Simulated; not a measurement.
**TlZnClF2: complex band structure**

Aim: relax a made-up compound, TlZnClF2, and see how good a tunnel barrier it would be. It is built by putting Cl for part of the F in the TlZnF3 structure of space group Pm, with the volume rescaled by atomic radii. The parent structure comes from the Materials Project.

Main program and level: unnamed code; r2SCAN DFT, plane waves, PAW files, in the first sound run; inputs show where later runs differ.

The structure was built from a prototype and need not be the compound's stable phase.

### 1. Starting point

It takes space group P4mm (No. 99, tetragonal). Conventional cell: a = 4.337 Å, b = 4.337 Å, c = 4.334 Å, α = 90.00°, β = 90.00°, γ = 90.00°. Nearest to Zn lie 2 Cl at 2.17 Å and 4 F at 2.17 Å. Tl has 8 F at 3.05 to 3.07 Å and 4 Cl at 3.07 Å nearest. F has 2 Zn at 2.17 Å nearest. Nearest to Cl lie 2 Zn at 2.17 Å and 4 Tl at 3.07 Å. It derives from TlZnF3. Cl for part of the F in the TlZnF3 structure of space group Pm. Farther neighbours and most contacts between anions are not listed. That group holds within 0.01 Å; judged at 0.001 Å it is Pmm2 (No. 25).

### 2. Cell and atoms at rest

The substituted atoms don't fit the parent's cell, so cell and atoms relax together. A small smearing keeps the run stable in case the gap closes on the way.

input.yaml

```yaml
crystal:
  lattice:
    - [4.3315764245, 0.0, 0.0]
    - [0.0, 4.3415099123, 0.0]
    - [0.0, 0.0, 4.3340153438]
  atoms:
    - { symbol: Zn, position: [0.0, 0.5, 0.50126946] }
    - { symbol: Tl, position: [0.5, 0.0, 0.00403183] }
    - { symbol: F, position: [0.5, 0.5, 0.50231895] }
    - { symbol: F, position: [0.0, 0.0, 0.50078546] }
    - { symbol: Cl, position: [0.0, 0.5, 0.00158829] }
kpoints:
  mp_grid: { grid: [6, 6, 6] }
scf:
  occupations: { method: gaussian, width: 0.03 }
hamiltonian:
  xc: r2scan
output:
  forces: true
  stress: true
relax:
  f_tol: 0.02
  max_steps: 60
  cell: {}
```

On the command line:

```
dft run input.yaml --threads 2 --pin off --max-ram 4096MiB --backend cpu --events-out ev --progress --plain --runs-dir out
```

Numbers of over 12 decimals in the logs are rounded to 6 here.

The log of the run:

```text
Engine: dft, aarch64-unknown-linux-gnu
Pseudopotentials: kind: paw
Pseudopotential: Zn, paw, valence charge 12, recommended cutoff 500 eV (meta_gga), Zn.paw
Pseudopotential: Tl, paw, valence charge 13, recommended cutoff 500 eV (meta_gga), Tl.paw
Pseudopotential: F, paw, valence charge 7, recommended cutoff 500 eV (meta_gga), F.paw
Pseudopotential: Cl, paw, valence charge 7, recommended cutoff 500 eV (meta_gga), Cl.paw
Functional definition: r2SCAN
  parameter k0 = 0.174
  parameter k1 = 0.065
  parameter a1 = 4.9479
  exchange = r2scan_x(k0 = k0, k1 = k1, a1 = a1)
  correlation = r2scan_c
Crystal: 5 atoms, lattice volume = 81.504 Å³
Basis set: ecut = 500 eV, 2103 PW (Γ), exchange–correlation on 128×128×128 points (64 copies of the dense FFT grid, shifted against one another)
Bands: 28, of which v1, the nominal top of the filled ones, is band 23 counted from 1 (22 counted from 0)
Symmetry: 4 space group operations
Space group: Pmm2 (ITA 25), of the structure as read, at distance tolerance 4.3e-5 Å
k-points: 64 of 216 (time reversal used)
Non-local potential: Zn, projectors of the file, l = 0: 2, l = 1: 2, l = 2: 3, l = 3: 1
Non-local potential: Tl, projectors of the file, l = 0: 2, l = 1: 2, l = 2: 2, l = 3: 1
Non-local potential: F, projectors of the file, l = 0: 2, l = 1: 2, l = 2: 1
Non-local potential: Cl, projectors of the file, l = 0: 2, l = 1: 2, l = 2: 2
PAW form: soft (Blöchl's): semilocal exchange-correlation on the pseudo side does not see the compensation charge
PAW frozen core: Zn, regenerated for the run's functional (the file was generated under x = pbe(κ = 0.804, μ = 0.219515), c = pbe(β = 0.066725))
PAW frozen core: Tl, regenerated for the run's functional (the file was generated under x = pbe(κ = 0.804, μ = 0.219515), c = pbe(β = 0.066725))
PAW frozen core: F, regenerated for the run's functional (the file was generated under x = pbe(κ = 0.804, μ = 0.219515), c = pbe(β = 0.066725))
PAW frozen core: Cl, regenerated for the run's functional (the file was generated under x = pbe(κ = 0.804, μ = 0.219515), c = pbe(β = 0.066725))
PAW one-centre angular grid: Zn, 590 points (default); XC on 261 of its mesh's 2673 points in the sphere
PAW one-centre angular grid: Tl, 590 points (default); XC on 160 Gauss nodes
PAW one-centre angular grid: F, 302 points (default); XC on 160 Gauss nodes
PAW one-centre angular grid: Cl, 302 points (default); XC on 160 Gauss nodes
Initial density: superposition of atomic densities (neutral atoms: chi_scale 0, normalization atom), corrected by the library's trained network
Initial wavefunctions: pseudopotential atomic-orbital guess
Functional: x = r2scan, c = r2scan; τ floored in thin density (d = 2e-4 eV/Å³)
SCF iter   1: F=—  HF=-17490.644035 eV  |F-HF|=—  |Δ(HF+E_count)|=         —  Δρ=1.29e-2  dr2=1.00e-1  dr2_τ=5.84e-2  ethr=1.77e-3  ⟨swp⟩=6.7  Hψ=8243  notcnv=0
preconditioner: auto → Resta (q_TF=auto, 2.480 Å⁻¹)  ε∞=4.7  [insulator: Δε(μ)=3.216 eV  Ē_g=14.421 eV  σ=0.030 eV  W_gap=1.00  n_scr=18 (ndim 8)  ℏωp=27.9 eV  f_vac=0.014  D(μ)=0.00/eV (n_scr^D=0)  ε∞_Penn≈4.7]
SCF iter   2: F=—  HF=-17490.661607 eV  |F-HF|=—  |Δ(HF+E_count)|=   1.76e-2  Δρ=4.39e-3  dr2=1.12e-2  dr2_τ=1.50e-3  ethr=2.18e-4  ⟨swp⟩=2.0  Hψ=3624  notcnv=0  defer=64
SCF iter   3: F=—  HF=-17490.659845 eV  |F-HF|=—  |Δ(HF+E_count)|=   1.76e-3  Δρ=2.79e-3  dr2=3.65e-3  dr2_τ=1.48e-4  ethr=2.43e-5  ⟨swp⟩=2.0  Hψ=3030  notcnv=0
automatic band count: iteration 3 solves 27 bands in place of 28: the levels show a gap, and the empty bands left out lie too high to hold charge; the band table lists the bands solved (type scf.n_extra_bands for more)
SCF iter   4: F=—  HF=-17490.659110 eV  |F-HF|=—  |Δ(HF+E_count)|=   7.35e-4  Δρ=5.79e-4  dr2=4.66e-4  dr2_τ=3.00e-5  ethr=7.93e-6  ⟨swp⟩=2.0  Hψ=2616  notcnv=0
SCF iter   5: F=—  HF=-17490.658993 eV  |F-HF|=—  |Δ(HF+E_count)|=   1.18e-4  Δρ=2.75e-4  dr2=7.67e-5  dr2_τ=5.68e-6  ethr=1.01e-6  ⟨swp⟩=2.0  Hψ=2655  notcnv=0
SCF iter   6: F=—  HF=-17490.658982 eV  |F-HF|=—  |Δ(HF+E_count)|=   1.07e-5  Δρ=9.68e-5  dr2=1.04e-5  dr2_τ=5.37e-7  ethr=1.67e-7  ⟨swp⟩=2.5  Hψ=3074  notcnv=0
SCF iter   7: F=—  HF=-17490.658979 eV  |F-HF|=—  |Δ(HF+E_count)|=   2.40e-6  Δρ=2.14e-5  dr2=4.13e-7  dr2_τ=2.24e-8  ethr=2.27e-8  ⟨swp⟩=2.0  Hψ=2746  notcnv=0
SCF iter   8: F=-17490.658979 eV  HF=-17490.658980 eV  |F-HF|=1.74e-8  |Δ(HF+E_count)|=   6.41e-8  Δρ=8.87e-6  dr2=4.02e-8  dr2_τ=5.02e-9  ethr=2.17e-10  ⟨swp⟩=4.8  Hψ=6645  notcnv=0
SCF 1 converged in 8 iterations: F = -17490.658979 eV  dr2 = 4.02e-8
  greatest PAW one-centre occupation: 0.993 electrons in one spin orbital (limit 2), on the Zn atom at site 0 (counted from 0), in its partial waves of l = 2
relax step   1: F+E_penalty+E_count = -17490.65897949 eV  Δ(F+E_penalty+E_count) = +0.000e0 eV  max|allowed force component| = 3.272e-2 eV/Å  Δτ_max = 0.0000 Å  P = +4.774 GPa  Ω = 81.504 Å³  (8 SCF iters, dr2 threshold 1.00e-7 eV, accepted)
Crystal: 5 atoms, lattice volume = 84.410 Å³
Basis set: ecut = 500 eV, 2129 PW (Γ), exchange–correlation on 128×128×128 points (64 copies of the dense FFT grid, shifted against one another)
Initial density: handed on by an earlier stage of this run
Initial wavefunctions: those handed on with the density
iter 1 solved again at ethr=2.75e-5 eV; its pass at ethr=3.10e-3 eV (dr2=1.26e-2 eV) is discarded
SCF iter   1: F=—  HF=-17490.748638 eV  |F-HF|=—  |Δ(HF+E_count)|=         —  Δρ=3.85e-3  dr2=1.27e-2  dr2_τ=4.75e-2  ethr=2.75e-5  ⟨swp⟩=2.0  Hψ=10393  notcnv=0
automatic band count: iteration 1 solves 27 bands in place of 28: the levels show a gap, and the empty bands left out lie too high to hold charge; the band table lists the bands solved (type scf.n_extra_bands for more)
preconditioner: auto → Resta (q_TF=auto, 2.466 Å⁻¹)  ε∞=5.2  [insulator: Δε(μ)=2.928 eV  Ē_g=13.397 eV  σ=0.030 eV  W_gap=1.00  n_scr=18 (ndim 8)  ℏωp=27.4 eV  f_vac=0.017  D(μ)=0.00/eV (n_scr^D=0)  ε∞_Penn≈5.2]
SCF iter   2: F=—  HF=-17490.834155 eV  |F-HF|=—  |Δ(HF+E_count)|=   8.55e-2  Δρ=2.12e-3  dr2=2.27e-3  dr2_τ=2.54e-4  ethr=2.75e-5  ⟨swp⟩=3.0  Hψ=3670  notcnv=0
SCF iter   3: F=—  HF=-17490.833758 eV  |F-HF|=—  |Δ(HF+E_count)|=   3.96e-4  Δρ=8.84e-4  dr2=7.20e-4  dr2_τ=2.27e-5  ethr=4.93e-6  ⟨swp⟩=2.5  Hψ=3182  notcnv=0
SCF iter   4: F=—  HF=-17490.833619 eV  |F-HF|=—  |Δ(HF+E_count)|=   1.39e-4  Δρ=3.46e-4  dr2=6.21e-5  dr2_τ=4.17e-6  ethr=1.57e-6  ⟨swp⟩=2.0  Hψ=3066  notcnv=0
SCF iter   5: F=—  HF=-17490.833612 eV  |F-HF|=—  |Δ(HF+E_count)|=   7.36e-6  Δρ=1.35e-4  dr2=1.13e-5  dr2_τ=6.69e-7  ethr=1.35e-7  ⟨swp⟩=2.0  Hψ=2655  notcnv=0
[...]
relax step  20: F+E_penalty+E_count = -17491.19519072 eV  Δ(F+E_penalty+E_count) = -5.830e-2 eV  max|allowed force component| = 1.831e-1 eV/Å  Δτ_max = 0.0474 Å  P = +1.353 GPa  Ω = 94.176 Å³  energy of the carried Pulay correction = -6.261e-4 eV  (8 SCF iters, dr2 threshold 5.00e-7 eV, accepted)
relax step  21: F+E_penalty+E_count = -17491.24506963 eV  Δ(F+E_penalty+E_count) = -4.988e-2 eV  max|allowed force component| = 1.342e-1 eV/Å  Δτ_max = 0.0247 Å  P = -0.095 GPa  Ω = 97.100 Å³  energy of the carried Pulay correction = -1.557e-3 eV  (7 SCF iters, dr2 threshold 5.00e-7 eV, accepted)
relax step  22: F+E_penalty+E_count = -17491.28507157 eV  Δ(F+E_penalty+E_count) = -4.000e-2 eV  max|allowed force component| = 1.916e-1 eV/Å  Δτ_max = 0.0566 Å  P = +0.616 GPa  Ω = 97.088 Å³  energy of the carried Pulay correction = -1.326e-3 eV  (8 SCF iters, dr2 threshold 5.00e-7 eV, accepted)
relax step  23: F+E_penalty+E_count = -17491.29788443 eV  Δ(F+E_penalty+E_count) = -1.281e-2 eV  max|allowed force component| = 8.293e-2 eV/Å  Δτ_max = 0.0241 Å  P = -0.097 GPa  Ω = 98.187 Å³  energy of the carried Pulay correction = -1.514e-3 eV  (8 SCF iters, dr2 threshold 5.00e-7 eV, accepted)
relax step  24: F+E_penalty+E_count = -17491.29933914 eV  Δ(F+E_penalty+E_count) = -1.455e-3 eV  max|allowed force component| = 2.256e-2 eV/Å  Δτ_max = 0.0096 Å  P = -0.000 GPa  Ω = 98.247 Å³  energy of the carried Pulay correction = -1.556e-3 eV  (6 SCF iters, dr2 threshold 4.30e-7 eV, accepted)
relax step  25: F+E_penalty+E_count = -17491.29942013 eV  Δ(F+E_penalty+E_count) = -8.098e-5 eV  max|allowed force component| = 4.075e-3 eV/Å  Δτ_max = 0.0018 Å  P = +0.006 GPa  Ω = 98.204 Å³  energy of the carried Pulay correction = -1.546e-3 eV  (6 SCF iters, dr2 threshold 3.18e-8 eV, accepted)
relax step  26: F+E_penalty+E_count = -17491.31319138 eV  Δ(F+E_penalty+E_count) = -1.377e-2 eV  max|allowed force component| = 4.469e-3 eV/Å  Δτ_max = 0.0000 Å  P = +0.250 GPa  Ω = 98.204 Å³  stress off target by 6.37e-1 GPa  SCF on the basis re-selected at this cell (its energy is not comparable with the rows above)  (8 SCF iters)
relax step  27: F+E_penalty+E_count = -17491.31607449 eV  Δ(F+E_penalty+E_count) = -2.883e-3 eV  max|allowed force component| = 2.301e-2 eV/Å  Δτ_max = 0.0146 Å  P = +0.127 GPa  Ω = 98.718 Å³  energy of the carried Pulay correction = -1.477e-4 eV  (7 SCF iters, dr2 threshold 5.00e-7 eV, accepted)
relax step  28: F+E_penalty+E_count = -17491.31602881 eV  Δ(F+E_penalty+E_count) = +4.568e-5 eV  max|allowed force component| = 3.012e-2 eV/Å  Δτ_max = 0.0061 Å  P = -0.049 GPa  Ω = 99.035 Å³  energy of the carried Pulay correction = -2.602e-4 eV  (7 SCF iters, dr2 threshold 9.54e-8 eV, accepted)
relax step  29: F+E_penalty+E_count = -17491.31620134 eV  Δ(F+E_penalty+E_count) = -1.725e-4 eV  max|allowed force component| = 1.508e-3 eV/Å  Δτ_max = 0.0036 Å  P = -0.009 GPa  Ω = 98.962 Å³  energy of the carried Pulay correction = -2.344e-4 eV  (6 SCF iters, dr2 threshold 5.67e-8 eV, accepted)
Basis set: ecut = 500 eV, 2477 PW (Γ), exchange–correlation on 120×120×200 points (64 copies of the dense FFT grid, shifted against one another)
iter 1 solved again at ethr=2.09e-7 eV; its pass at ethr=3.10e-3 eV (dr2=9.63e-5 eV) is discarded
SCF iter   1: F=—  HF=-17491.316395 eV  |F-HF|=—  |Δ(HF+E_count)|=         —  Δρ=9.91e-5  dr2=3.20e-7  dr2_τ=8.35e-7  ethr=2.09e-7  ⟨swp⟩=3.0  Hψ=12836  notcnv=0
preconditioner: auto → Resta (q_TF=auto, 2.401 Å⁻¹)  ε∞=4.3  [insulator: Δε(μ)=3.911 eV  Ē_g=13.884 eV  σ=0.030 eV  W_gap=1.00  n_scr=20 (ndim 8)  ℏωp=25.3 eV  f_vac=0.116  D(μ)=0.00/eV (n_scr^D=0)  ε∞_Penn≈4.3]
SCF iter   2: F=—  HF=-17491.316437 eV  |F-HF|=—  |Δ(HF+E_count)|=   4.20e-5  Δρ=5.09e-5  dr2=1.22e-7  dr2_τ=1.16e-6  ethr=6.96e-10  ⟨swp⟩=2.0  Hψ=3272  notcnv=0
SCF iter   3: F=—  HF=-17491.316432 eV  |F-HF|=—  |Δ(HF+E_count)|=   5.48e-6  Δρ=1.09e-5  dr2=9.34e-9  dr2_τ=5.18e-8  ethr=2.64e-10  ⟨swp⟩=2.0  Hψ=3264  notcnv=0
SCF iter   4: F=—  HF=-17491.316432 eV  |F-HF|=—  |Δ(HF+E_count)|=   3.66e-7  Δρ=1.40e-6  dr2=1.02e-9  dr2_τ=4.43e-10  ethr=2.03e-11  ⟨swp⟩=2.0  Hψ=3264  notcnv=0
SCF iter   5: F=—  HF=-17491.316432 eV  |F-HF|=—  |Δ(HF+E_count)|=   1.96e-9  Δρ=5.19e-7  dr2=3.08e-10  dr2_τ=2.04e-11  ethr=2.22e-12  ⟨swp⟩=2.0  Hψ=2597  notcnv=0
SCF iter   6: F=-17491.316432 eV  HF=-17491.316432 eV  |F-HF|=4.73e-11  |Δ(HF+E_count)|=  1.78e-10  Δρ=2.29e-7  dr2=4.12e-11  dr2_τ=8.34e-12  ethr=1.00e-12  ⟨swp⟩=3.0  Hψ=7500  notcnv=0
SCF 30 converged in 6 iterations: F = -17491.316432 eV  dr2 = 4.12e-11
relax step  30: F+E_penalty+E_count = -17491.31643158 eV  Δ(F+E_penalty+E_count) = -2.302e-4 eV  max|allowed force component| = 1.422e-3 eV/Å  Δτ_max = 0.0000 Å  P = -0.010 GPa  Ω = 98.962 Å³  stress off target by 1.09e-2 GPa  SCF on the basis re-selected at this cell (its energy is not comparable with the rows above)  (6 SCF iters)
basis re-selected at this cell: Δ(F+E_penalty+E_count) = -2.302e-4 eV, ΔP = -0.001 GPa vs the last step (what re-selecting the basis moved, of the pressure what is left beyond the Pulay correction that the steps carried, after the strain that the cell walked since its last selection, with what the two solves' SCF thresholds leave and, on support functions, any second-order correction that the steps lacked; it is no measure of the basis error at this ecutwfc). The dense FFT grid was sized anew with the basis: this SCF ran on 30×30×50 points, the steps before it on 30×30×48, so part of this shift can come from that change (see relax.cell in the input reference). [rest of the remark cut]
SCF converged after 6 iterations
Free energy (F): -17491.316432 eV
Harris-Foulkes:  -17491.316432 eV  (|F-HF|=4.73e-11)
Internal energy: -17491.316432 eV  (E = F + TS)
E sigma→0 (E₀):  -17491.316432 eV
Fermi energy:    5.266009 eV
--- Per-component energies (eV) ---
  E_band       = -158.613325
  E_kinetic    = 1039.000370
  E_local      = -5029.897842  (includes V_loc(G=0)·N_el)
  E_nonlocal   = 1118.630352
  E_hartree    = 2041.202739
  E_xc         = -604.186396
  E_vxc        = -575.421889  (∫ρ·V_xc dr)
  E_paw        = -13119.002403  (= ΣΔE_a)
  E_vpaw       = -832.145782  (= ΣTr[D̂ρ^β])
  E_aug_tail   = 0.002173  (compensation charges beyond the density's cutoff)
  E_vtau       = 38.813513  (kinetic-family band-sum trace: ∫τ·v_τ [+ j·A + Jᵃ·Aᵃ] dr)
  E_ewald      = -2937.723377
  E_core_change = 0.657952  (= ΣΔE_core)
  E_smearing   = -0.000000  (= −TS)
  E_closure    = 0.000000  (closes the sum)
  Σ components = -17491.316432   (vs F -17491.316432, Δ=0.00e0)
--- Forces (eV/Å), atoms counted from 1 ---
  atom   1  Zn    -0.00000000     0.00000000     0.00051691
  atom   2  Tl    -0.00000000     0.00000000    -0.00142206
  atom   3  F     -0.00000000     0.00000000     0.00075008
  atom   4  F      0.00000000    -0.00000000     0.00088139
  atom   5  Cl     0.00000000    -0.00000000    -0.00072674
  max |Σ_I F_I| component: 4.21e-7 eV/Å
--- Stress (GPa, compression-positive) ---
       -0.009733       0.000000      -0.000000
        0.000000      -0.010874       0.000000
       -0.000000       0.000000      -0.010149
  P = ⅓ Tr σ = -0.0103 GPa (-0.103 kbar)
--- Relaxed structure (27 steps of the walk, 25 accepted, 3 SCFs on fresh bases) ---
  F+E_penalty+E_count = -17491.31643158 eV   max|allowed force component| = 1.422e-3 eV/Å   (the final SCF, on the basis selected at the relaxed cell)
  cell:  # Å, volume = 98.9622 Å³
    - [3.869050, 0.0, 0.0]
    - [0.0, 3.869130, 0.0]
    - [0.0, 0.0, 6.610767]
  atoms:
    - { symbol: Zn, position: [0.0, 0.5, 0.550810] }
    - { symbol: Tl, position: [0.500000, 0.0, 0.156043] }
    - { symbol: F, position: [0.500000, 0.5, 0.456219] }
    - { symbol: F, position: [0.0, 0.0, 0.456215] }
    - { symbol: Cl, position: [0.0, 0.5, -0.109293] }
```

The job ended after 7 min (2 threads of Arm Neoverse V2, shared host; peak memory 0.61 GiB; 14 min of CPU time).

Relaxation path (22 of 30):

```csv
step,energy less that of the first step (eV),largest force component (eV/Å),pressure (GPa),volume (Å³)
1,0.0000,0.0327,4.77,81.50
2,-0.1746,0.0166,1.49,84.41
4,-0.3205,0.0587,0.21,85.93
5,-0.3386,0.1910,0.58,86.40
7,-0.3510,0.0193,0.17,87.87
8,-0.3512,0.0067,0.00,88.24
9,-0.3512,0.0139,0.02,88.35
11,-0.3518,0.0146,-0.01,89.24
12,-0.3575,0.0910,0.07,90.95
13,-0.3554,0.1988,-0.10,92.37
15,-0.3603,0.0469,0.13,91.09
16,-0.3616,0.0041,0.03,91.49
18*,-0.4215,0.0034,0.90,91.60
19,-0.4779,0.0566,0.48,93.84
20,-0.5362,0.1831,1.35,94.18
22,-0.6261,0.1916,0.62,97.09
23,-0.6389,0.0829,-0.10,98.19
24,-0.6404,0.0226,0.00,98.25
26*,-0.6542,0.0045,0.25,98.20
27,-0.6571,0.0230,0.13,98.72
29,-0.6572,0.0015,-0.01,98.96
30*,-0.6575,0.0014,-0.01,98.96
```

Relaxation steps marked * repeat the geometry before them on a plane-wave basis chosen anew for their cell, so energy and pressure can jump there. Other such steps can lie between the rows shown. Relaxation steps 13, 14 were tried and not accepted.

The run keeps the 4 symmetry operations that it works with, so distortions that break them were not tested.

```csv
cell as run,before,after,change
a (Å),4.332,3.869,-10.7 %
b (Å),4.342,3.869,-10.9 %
c (Å),4.334,6.611,+52.5 %
volume (Å³/atom),16.30,19.79,+21.4 %
```

The atoms that moved most (Å, as changes of fractional coordinates times the final cell):

```
atom     dx     dy      dz  length
 Tl2  0.000  0.000   1.005   1.005
 Cl5  0.000  0.000  -0.733   0.733
 Zn1  0.000  0.000   0.328   0.328
  F3  0.000  0.000  -0.305   0.305
  F4  0.000  0.000  -0.295   0.295
```

Final coordinates:

```xyz
5
Lattice="3.8690 0.0000 0.0000 0.0000 3.8691 0.0000 0.0000 0.0000 6.6108" Properties=species:S:1:pos:R:3 pbc="T T T"
Zn    0.0000    1.9346    3.6413
Tl    1.9345    0.0000    1.0316
F     1.9345    1.9346    3.0160
F     0.0000    0.0000    3.0159
Cl    0.0000    1.9346   -0.7225
```

This step gave:

- free energy: -17491.3164 eV
- Fermi energy: 5.266 eV
- pressure: -0.01025 GPa

The largest force component on a free atom ends at 0.0014 eV/Å.

### 3. Band edges

The energy window and the wavevectors of the next steps follow from the band edges, so these are searched first, off the mesh as well.

input.yaml

```yaml
crystal:
  lattice:
    - [3.8690497092, 0.0, 0.0]
    - [0.0, 3.8691302055, 0.0]
    - [0.0, 0.0, 6.6107673787]
  atoms:
    - { symbol: Zn, position: [0.0, 0.5, 0.5508103367] }
    - { symbol: Tl, position: [0.5, 0.0, 0.1560425864] }
    - { symbol: F, position: [0.5, 0.5, 0.4562185708] }
    - { symbol: F, position: [0.0, 0.0, 0.4562152018] }
    - { symbol: Cl, position: [0.0, 0.5, -0.1092927057] }
kpoints:
  mp_grid: { grid: [6, 6, 6] }
  band_path: { path: [VBM, CBM], npoints: 30 }
scf:
  occupations: { method: fixed }
hamiltonian:
  xc: r2scan
output:
  eigenvalues: true
  write_potential: true
  write_density: true
  volumetric_format: npy
```

The log of the run:

```text
Warning: 4 symmetry operations that the atoms keep within the bar at which the run's group was sought (crystal.symmetry.tolerance 1.0e-5, or twice it) were not taken beside the 4 unitary ones that the detection took (of a slab, those that keep its plane). If the more symmetric cell is meant, write the vectors of crystal.lattice to more decimals, or, with the positions in fractional coordinates, give it by lengths and [...]
[...]
Crystal: 5 atoms, lattice volume = 98.962 Å³
Basis set: ecut = 500 eV, 2477 PW (Γ), exchange–correlation on 120×120×200 points (64 copies of the dense FFT grid, shifted against one another)
Bands: 28, of which v1, the nominal top of the filled ones, is band 23 counted from 1 (22 counted from 0)
Symmetry: 4 space group operations
[...]
k-points: 64 of 216 (time reversal used)
[...]
SCF iter   1: F=—  HF=-17491.302315 eV  |F-HF|=—  |Δ(HF+E_count)|=         —  Δρ=1.19e-2  dr2=8.77e-2  dr2_τ=5.97e-2  ethr=1.77e-3  ⟨swp⟩=5.0  Hψ=6585  notcnv=0  defer=177
[...]
SCF iter   8: F=-17491.316432 eV  HF=-17491.316432 eV  |F-HF|=2.52e-9  |Δ(HF+E_count)|=   6.32e-8  Δρ=2.62e-6  dr2=1.08e-8  dr2_τ=4.86e-10  ethr=2.17e-10  ⟨swp⟩=8.2  Hψ=6042  notcnv=0
SCF 1 converged in 8 iterations: F = -17491.316432 eV  dr2 = 1.08e-8
[...]
NSCF: frozen V_eff on 64 k-points
[...]
SCF converged after 8 iterations
Free energy (F): -17491.316432 eV
[...]
Internal energy: -17491.316432 eV  (E = F + TS)
E sigma→0 (E₀):  -17491.316432 eV
Fermi energy:    3.310617 eV
[...]
--- Band table (eV; the first three rows and the last of 64) ---
  k-point 0: bands = [... 19 lower, 1.3668, 1.8717, 2.4664, 2.4665, 7.8311, 9.7494, 11.5977, 11.5981, ... 1 higher]
  k-point 1: bands = [... 19 lower, 1.1796, 2.3416, 2.4590, 2.4591, 7.7104, 9.8064, 11.6281, 11.6285, ... 1 higher]
  k-point 2: bands = [... 19 lower, 1.1797, 2.4444, 2.4445, 2.8444, 7.4614, 9.9924, 11.6906, 11.6909, ... 1 higher]
  k-point 63: bands = [... 19 lower, 1.5942, 1.5943, 2.2146, 2.2355, 8.1276, 8.1276, 10.2089, 10.9756, ... 1 higher]
```

Elapsed: 49 s, on 2 threads; peak memory 0.58 GiB.

This step gave:

```yaml
fermi_energy: 3.311 eV
gap_on_the_k_mesh: 3.911 eV
gap_on_path: 3.911 eV, by band count; negative where bands overlap
direct_gap_on_path: 3.911 eV
edge_places_on_path: 0, 0 1/A along the path
```

Levels at VBM (eV): -5.82, -5.32, -4.88, -4.66, -4.61, -4.29, -4.09, -3.16, -3.12, -2.61, -2.57, -2.40, -1.53, -0.68, 0.00, 3.91, 7.49, 7.70.

The searched edges give 3.91 eV, as on the mesh.

(Continued in part 2 of 3.)

[Logs are printed without paths, hosts, clocks, repeated set-up lines and the standing remarks that a program may print on its own settings, such as how far it seeks lower states.]

[Hosts, paths, dates, database ids (printed as entryN), source tags and the programs' standing remarks are cut or masked in the printed files.]
